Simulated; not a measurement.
# Photoemission of a GaN sheet with a substitutional Ni in every 8 sites, part 4 of 5

What would XPS and angle-resolved spectra of a GaN sheet with a substitutional Ni in every 8 sites look like?

DFT, PBEsol, plane-wave PAW, default files, scalar-relativistic.

So far, work function, upper face (eV): step 3 (relaxing the atoms) 3.23; step 4 (bands, DOS and potential) 3.21.

In doubt: the core-hole state may not be the lowest (step 5), which bears on core levels.

### Step 5. Core levels by total-energy differences

XPS shifts tell sites apart. Each chosen atom gets a core hole in a self-consistent pass of its own.

Contents of input.yaml:

```yaml
crystal:
  lattice:
    - [6.42, 0.0, 0.0]
    - [-3.21, 5.5598830923, 0.0]
    - [0.0, 0.0, 14.6010515404]
  atoms:
    - { symbol: Ni_h, position: [0.332709565, 0.6668329541, 0.566729123], spin: 1.0 }
    - { symbol: Ga_h, position: [0.6661193965, 0.3333998152, 0.4702699684] }
    - { symbol: "N", position: [0.333572662, 0.1671635905, 0.465695891] }
    - { symbol: Ga_h, position: [0.1631581983, 0.836360282, 0.4830544385], spin: 0.3 }
    - { symbol: Ga, position: [0.1631994078, 0.3275473315, 0.4831879242], spin: 0.3 }
    - { symbol: N_h, position: [0.8323675863, 0.6659481117, 0.4656633991] }
    - { symbol: N_h, position: [0.8323902615, 0.1671329418, 0.4658148153] }
    - { symbol: Ga, position: [0.6720139588, 0.8363296663, 0.4831886034], spin: 0.3 }
magnetization:
  spin_polarized: true
kpoints:
  mp_grid: { grid: [12, 12, 1] }
scf:
  occupations: { method: fermi_dirac, width: 0.03 }
  n_extra_bands: 8
hamiltonian:
  xc: pbesol
  pseudopotentials: { kind: paw }
output:
  forces: true
  write_potential: true
  volumetric_format: []
  core_levels:
    shells: { Ni_h: "2p", Ga_h: "2p", N_h: "1s" }
    counted_from: fermi_level
efield:
  axis: 3
  dipole_correction: true
```

Run with:

```console
$ dft run input.yaml --threads 4 --pin off --max-ram 14336MiB --backend cpu --events-out ev --progress --plain --runs-dir out
```

Numbers of over 12 decimals in the logs are rounded to 6 here.

Log:

```text
[...]
Crystal: 8 atoms, lattice volume = 521.176 Å³
Basis set: ecut = 420 eV, 10285 PW (Γ), exchange–correlation on 90×90×200 points (8 copies of the dense FFT grid, shifted against one another)
Bands: 51, of which v1, the nominal top of the filled ones, is band 43 counted from 1 (42 counted from 0)
Symmetry: 1 space group operations
k-points: 74 of 144 (time reversal used)
[...]
Starting moments: Σ|m| = 1.9 μB on 4 of 8 sites
[...]
SCF iter   1: F=—  HF=-21920.731659 eV  |F-HF|=—  |Δ(HF+E_count)|=         —  Δρ=5.40e-2 (↑3.47e-2 ↓5.40e-2)  dr2=4.11e1  dr2_m=1.86e0  M=0.279 μB ∫|m|=0.312 μB  β_m=0.30  ethr=3.10e-3  p=0.000 e·Å  D=1.15e-6 V/Å  ΔV_dip=-0.00 eV  dr2_dipole=1.91e-2  V_vac-E_F(+/−)=6.95/6.95 eV  ⟨swp⟩=7.5  Hψ=32048  notcnv=0
[...]
SCF iter   7: F=—  HF=-21910.594442 eV  |F-HF|=—  |Δ(HF+E_count)|=   2.42e-2  Δρ=2.69e-3 (↑2.69e-3 ↓2.62e-3)  dr2=3.37e-3  dr2_m=3.30e-2  M=0.373 μB ∫|m|=0.402 μB  β_m=0.98  ethr=4.12e-5  p=0.140 e·Å  D=4.87e-2 V/Å  ΔV_dip=-0.71 eV  dr2_dipole=6.27e-5  V_vac-E_F(+/−)=3.25/3.96 eV  ⟨swp⟩=3.9  Hψ=11175  notcnv=0  defer=172
[...]
spin-set hold released at iteration 7 (site moments contracting): the magnetisation degrees of freedom join the quasi-Newton model from the next iteration; the mixer history was flushed
SCF iter   8: F=—  HF=-21910.593435 eV  |F-HF|=—  |Δ(HF+E_count)|=   1.01e-3  Δρ=4.10e-4 (↑4.10e-4 ↓3.86e-4)  dr2=1.65e-3  dr2_m=4.07e-4  M=0.375 μB ∫|m|=0.406 μB  β_m=0.35  ethr=3.97e-6  p=0.141 e·Å  D=4.88e-2 V/Å  ΔV_dip=-0.71 eV  dr2_dipole=2.73e-5  V_vac-E_F(+/−)=3.25/3.96 eV  ⟨swp⟩=2.1  Hψ=14772  notcnv=0  defer=172
[...]
SCF iter  22: F=-21910.604546 eV  HF=-21910.604546 eV  |F-HF|=1.04e-9  |Δ(HF+E_count)|=   1.68e-9  Δρ=3.03e-7 (↑3.03e-7 ↓2.89e-7)  dr2=1.22e-9  dr2_m=2.24e-11  M=0.242 μB ∫|m|=0.256 μB  ethr=1.16e-12  p=0.147 e·Å  D=5.10e-2 V/Å  ΔV_dip=-0.74 eV  dr2_dipole=3.59e-11  V_vac-E_F(+/−)=3.21/3.96 eV  ⟨swp⟩=6.5  Hψ=49667  notcnv=0
SCF 1 converged in 22 iterations: F = -21910.604546 eV  dr2 = 1.22e-9
[...]
── core hole 1/5: 2p of Ni_h 0 ──
── 2p of Ni_h 0: 854.950 eV over the cell without the hole, in 14 iterations ──
── core hole 2/5: 2p of Ga_h 1 ──
── 2p of Ga_h 1: 1121.268 eV over the cell without the hole, in 16 iterations ──
── core hole 3/5: 2p of Ga_h 3 ──
── 2p of Ga_h 3: 1120.539 eV over the cell without the hole, in 14 iterations ──
── core hole 4/5: 1s of N_h 5 ──
── 1s of N_h 5: 394.203 eV over the cell without the hole, in 15 iterations ──
── core hole 5/5: 1s of N_h 6 ──
── 1s of N_h 6: 394.203 eV over the cell without the hole, in 15 iterations ──
SCF converged after 22 iterations
Magnetization: 0.2420 μB (42.6210 up, 42.3790 down)
Absolute magnetization: 0.2532 μB (∫|ρ↑−ρ↓|, with the PAW one-centre terms)
[...]
Per-site moments (μB) at R_I (Å): [(0.083209, 0.926643), (1.9334952832410905e-5, 0.763131), (0.00522286, 0.763177), (0.00347079, 0.765964), (0.00345968, 0.765970), (0.00522829, 0.763188), (0.00521669, 0.763131), (0.00345915, 0.765949)]
Free energy (F): -21910.604546 eV
[...]
Internal energy: -21910.590841 eV  (E = F + TS)
E sigma→0 (E₀):  -21910.597693 eV
Entropy (-TS):   -0.013706 eV (-1.713 meV/atom)
Fermi energy:    -0.713489 eV
Dipole field:    D = 0.050973 V/Å  (p = 0.146813 e·Å, saw-weighted, corrected)
Work function:   Φ+ = 3.2131 eV   Φ− = 3.9574 eV
[...]
--- Forces (eV/Å), atoms counted from 1 ---
  atom   1  Ni_h     0.00124085    -0.00016226    -0.00525886
  atom   2  Ga_h    -0.00102430     0.00073237     0.01210911
  atom   3  N       -0.00646534    -0.00362390    -0.00551237
  atom   4  Ga_h     0.00644659    -0.00361635     0.00343642
  atom   5  Ga      -0.00047692     0.00728585     0.00317019
  atom   6  N_h      0.00032616     0.00697943    -0.00508733
  atom   7  N_h      0.00783795    -0.00406751    -0.00616053
  atom   8  Ga      -0.00788499    -0.00352763     0.00332827
  max |Σ_I F_I| component: 2.49e-5 eV/Å
--- Band table (eV; the first three rows and the last of 148) ---
  k-point 0 ↑: bands = [... 39 lower, -2.3871, -2.2321, -2.2319, -0.3489, 0.3543, 0.3559, 0.8951, 1.8870, ... 4 higher]
  k-point 1 ↑: bands = [... 39 lower, -2.3926, -2.2378, -2.2325, -0.3787, 0.2431, 0.3438, 1.0864, 1.9201, ... 4 higher]
  k-point 2 ↑: bands = [... 39 lower, -2.4072, -2.2511, -2.2340, -0.4790, 0.0973, 0.3149, 1.4431, 2.0034, ... 4 higher]
  k-point 73 ↓: bands = [... 39 lower, -2.4198, -2.2271, -2.1875, -0.9109, -0.1307, 0.2688, 2.1473, 2.3231, ... 4 higher]
--- Core levels from the Fermi level (as output.core_levels.counted_from types it; a hole's nearest image at 6.4 Å) ---
  atom         alike  shell      binding/eV   shift/eV difference/eV images/eV   SCF
  Ni_h 0           1     2p         854.950     +0.000       854.950         –    14
  Ga_h 1           1     2p        1121.268     +0.000      1121.268         –    16
  Ga_h 3           1     2p        1120.539     -0.730      1120.539         –    14
  N_h 5            1     1s         394.203     +0.000       394.203         –    15
  N_h 6            1     1s         394.203     -0.000       394.203         –    15
  the dataset of Ni_h with a 2p hole: scattering error 0.002 eV; free atom: scalar-relativistic, large and small components
  the two lines of Ni_h's 2p: 2p1/2 +11.402 eV and 2p3/2 -5.701 eV off its levels, 1 : 2 in strength
  the dataset of Ga_h with a 2p hole: scattering error 0.006 eV; free atom: scalar-relativistic, large and small components
  the two lines of Ga_h's 2p: 2p1/2 +18.051 eV and 2p3/2 -9.026 eV off its levels, 1 : 2 in strength
  the dataset of N_h with a 1s hole: scattering error 0.002 eV (0.002 eV in the local channel); free atom: scalar-relativistic, large and small components
  Ni_h 0 2p: seeded_moment_not_kept, stability_check_not_made
  Ga_h 1 2p: seeded_moment_not_kept, stability_check_not_made
  Ga_h 3 2p: seeded_moment_not_kept, stability_check_not_made
  N_h 5 1s: stability_check_not_made
  N_h 6 1s: stability_check_not_made
```

It took 19 min on 4 threads of Arm Neoverse V2, shared host; peak memory 3.1 GiB.

This step gave:

```
magnetization          : 0.2420 μB
absolute magnetization : 0.2532 μB
site moments           : 0.08321, 1.93e-5, 0.005223, 0.003471, 0.003460, 0.005228, 0.005217, 0.003459 μB
```

Levels are total-energy differences with one electron taken from the core. The electron goes to the Fermi level, so the difference is a binding energy from E_F. The hole's nearest image is 6.4 Å away.

| atom | region | shell | level (eV) | shift (eV) | j lines (eV) | doubts |
| --- | --- | --- | --- | --- | --- | --- |
| Ni1 | centre | 2p | 854.95 | - | 866.35 / 849.25 | seeded moment not kept, stability check not made |
| Ga2 | far | 2p | 1121.27 | +0.73 | 1139.32 / 1112.24 | seeded moment not kept, stability check not made |
| Ga4 | centre | 2p | 1120.54 | +0.00 | 1138.59 / 1111.51 | seeded moment not kept, stability check not made |
| N6 | next shell | 1s | 394.20 | +0.00 | - | stability check not made |
| N7 | next shell | 1s | 394.20 | +0.00 | - | stability check not made |

Levels of p, d and f shells are means over their two j lines, weighted by degeneracy; the splitting comes from the atom's own solve. Shifts count from the last listed atom of each element.

The Ga 2p3/2 lines of the listed atoms alone (other atoms of the cell aren't counted), as Gaussians 0.5 eV wide, no depth weighting. The intensity by Ga 2p3/2 level; read off at these points:

Ga 2p3/2 level (eV), intensity (%) and a bar:
```
  1110.60          0 
  1110.70          0 
  1110.80          0 
  1110.90          2 
  1111.00          5 ##
  1111.10         15 #####
  1111.20         34 ##########
  1111.30         60 ##################
  1111.40         87 ##########################
  1111.50        100 ##############################
  1111.60         93 ############################
  1111.70         71 #####################
  1111.80         51 ###############
  1111.90         46 ##############
  1112.00         59 ##################
  1112.10         82 #########################
  1112.20         98 #############################
  1112.24        100 ##############################
  1112.30         96 #############################
  1112.40         76 #######################
  1112.50         48 ##############
  1112.60         24 #######
  1112.70         10 ###
  1112.80          3 #
  1112.90          1 
  1113.00          0 
  1113.10          0 
  1113.20          0
```

The N 1s lines of the listed atoms alone (other atoms of the cell aren't counted), as Gaussians 0.8 eV wide, no depth weighting. Table of intensity by N 1s level; read off at these points:

| N 1s level (eV) | intensity (%) |
| --- | --- |
| 392.8 | 0.0198 |
| 392.9 | 0.0641 |
| 393.0 | 0.190 |
| 393.1 | 0.515 |
| 393.2 | 1.28 |
| 393.3 | 2.93 |
| 393.4 | 6.13 |
| 393.5 | 11.8 |
| 393.6 | 20.7 |
| 393.7 | 33.4 |
| 393.8 | 49.5 |
| 393.9 | 67.2 |
| 394.0 | 83.7 |
| 394.1 | 95.5 |
| 394.2 | 100 |
| 394.3 | 96.0 |
| 394.4 | 84.5 |
| 394.5 | 68.2 |
| 394.6 | 50.5 |
| 394.7 | 34.3 |
| 394.8 | 21.4 |
| 394.9 | 12.2 |
| 395.0 | 6.38 |
| 395.1 | 3.06 |
| 395.2 | 1.35 |
| 395.3 | 0.545 |
| 395.4 | 0.202 |
| 395.5 | 0.0685 |
| 395.6 | 0.0213 |
| 395.7 | 0.00609 |

### Step 6. Without the dipole correction

Leaving out the dipole correction shows the spurious field between unlike faces.

Contents of input.yaml:

```yaml
crystal:
  lattice:
    - [6.42, 0.0, 0.0]
    - [-3.21, 5.5598830923, 0.0]
    - [0.0, 0.0, 14.6010515404]
  atoms:
    - { symbol: Ni, position: [0.332709565, 0.6668329541, 0.566729123], spin: 1.0 }
    - { symbol: Ga, position: [0.6661193965, 0.3333998152, 0.4702699684] }
    - { symbol: "N", position: [0.333572662, 0.1671635905, 0.465695891] }
    - { symbol: Ga, position: [0.1631581983, 0.836360282, 0.4830544385], spin: 0.3 }
    - { symbol: Ga, position: [0.1631994078, 0.3275473315, 0.4831879242], spin: 0.3 }
    - { symbol: "N", position: [0.8323675863, 0.6659481117, 0.4656633991] }
    - { symbol: "N", position: [0.8323902615, 0.1671329418, 0.4658148153] }
    - { symbol: Ga, position: [0.6720139588, 0.8363296663, 0.4831886034], spin: 0.3 }
magnetization:
  spin_polarized: true
kpoints:
  mp_grid: { grid: [12, 12, 1] }
scf:
  occupations: { method: fermi_dirac, width: 0.03 }
  n_extra_bands: 11
hamiltonian:
  xc: pbesol
  pseudopotentials: { kind: paw }
output:
  forces: true
  write_potential: true
  volumetric_format: []
  dos:
    projected: true
    de: 0.05
    e_range: [-30, 12]
    method: { smearing: { sigma: 0.15, scheme: gaussian } }
```

Log:

```text
[...]
Crystal: 8 atoms, lattice volume = 521.176 Å³
Basis set: ecut = 420 eV, 10285 PW (Γ), exchange–correlation on 90×90×200 points (8 copies of the dense FFT grid, shifted against one another)
Bands: 54, of which v1, the nominal top of the filled ones, is band 43 counted from 1 (42 counted from 0)
Symmetry: 1 space group operations
[...]
k-points: 74 of 144 (time reversal used)
[...]
Starting moments: Σ|m| = 1.9 μB on 4 of 8 sites
[...]
SCF iter   1: F=—  HF=-21914.368269 eV  |F-HF|=—  |Δ(HF+E_count)|=         —  Δρ=4.01e-2 (↑3.44e-2 ↓4.01e-2)  dr2=3.55e1  dr2_m=9.09e-1  M=0.506 μB ∫|m|=0.564 μB  β_m=0.30  ethr=3.10e-3  ⟨swp⟩=7.7  Hψ=34242  notcnv=0  defer=88
[...]
SCF iter  21: F=-21910.609427 eV  HF=-21910.609427 eV  |F-HF|=3.93e-10  |Δ(HF+E_count)|=  6.29e-10  Δρ=5.84e-8 (↑5.84e-8 ↓4.94e-8)  dr2=2.82e-11  dr2_m=8.69e-12  M=0.193 μB ∫|m|=0.204 μB  ethr=1.00e-12  ⟨swp⟩=16.3  Hψ=57754  notcnv=0
SCF 1 converged in 21 iterations: F = -21910.609427 eV  dr2 = 2.82e-11
[...]
SCF converged after 21 iterations
Magnetization: 0.1932 μB (42.5966 up, 42.4034 down)
Absolute magnetization: 0.2020 μB (∫|ρ↑−ρ↓|, with the PAW one-centre terms)
[...]
Per-site moments (μB) at R_I (Å): [(0.067059, 0.926643), (1.4028827400465894e-5, 0.763131), (0.0042572, 0.763177), (0.00280253, 0.765964), (0.00279356, 0.765970), (0.00426163, 0.763188), (0.00425232, 0.763131), (0.00279323, 0.765949)]
Free energy (F): -21910.609427 eV
[...]
Internal energy: -21910.595415 eV  (E = F + TS)
E sigma→0 (E₀):  -21910.602421 eV
Entropy (-TS):   -0.014012 eV (-1.752 meV/atom)
Fermi energy:    -0.716174 eV
[...]
--- Forces (eV/Å), atoms counted from 1 ---
  atom   1  Ni     0.00123809    -0.00016202    -0.00723346
  atom   2  Ga    -0.00100449     0.00071899     0.02674634
  atom   3  N     -0.00714787    -0.00401842    -0.02020518
  atom   4  Ga     0.01417310    -0.00807477     0.01390588
  atom   5  Ga    -0.00049296     0.01619733     0.01362156
  atom   6  N      0.00032810     0.00776764    -0.01978389
  atom   7  N      0.00852006    -0.00445948    -0.02083532
  atom   8  Ga    -0.01561397    -0.00796929     0.01377884
  max |Σ_I F_I| component: 5.22e-6 eV/Å
--- Band table (eV; the first three rows and the last of 148) ---
  k-point 0 ↑: bands = [... 39 lower, -2.3857, -2.2320, -2.2319, -0.3188, 0.3615, 0.3631, 0.8745, 1.9066, ... 7 higher]
  k-point 1 ↑: bands = [... 39 lower, -2.3914, -2.2375, -2.2323, -0.3512, 0.2503, 0.3509, 1.0672, 1.9403, ... 7 higher]
  k-point 2 ↑: bands = [... 39 lower, -2.4060, -2.2503, -2.2335, -0.4589, 0.1103, 0.3218, 1.4213, 2.0255, ... 7 higher]
  k-point 73 ↓: bands = [... 39 lower, -2.4307, -2.2370, -2.1967, -0.9246, -0.1369, 0.2599, 2.1517, 2.3381, ... 7 higher]
```

The job ended after 4.2 min (4 threads; peak memory 3 GiB; 17 min of CPU time).

Residual by cycle:

cycle, log10 residual and a bar from the least value:
```
        1        1.6 ##############################
        3       -0.5 #########################
        5       -2.1 #####################
        6       -2.7 ####################
        8       -3.6 #################
       10       -4.5 ###############
       12       -5.3 #############
       14       -5.8 ############
       16       -7.8 #######
       17       -8.2 ######
       19       -9.2 ###
       21      -10.5
```

The run finished; it serves as a test, and its numbers are not taken as the result.

(Part 4 of 5 ends here.)

[Logs are printed without paths, hosts, clocks, repeated set-up lines and the standing remarks that a program may print on its own settings, such as how far it seeks lower states.]

[Hosts, paths, dates, database ids (printed as entryN), source tags and the programs' standing remarks are cut or masked in the printed files.]

[Maps of the electrostatic potential energy from the program leave out the sawtooth potential of an applied field or a dipole correction, so their vacuum need not be flat; work functions include it.]
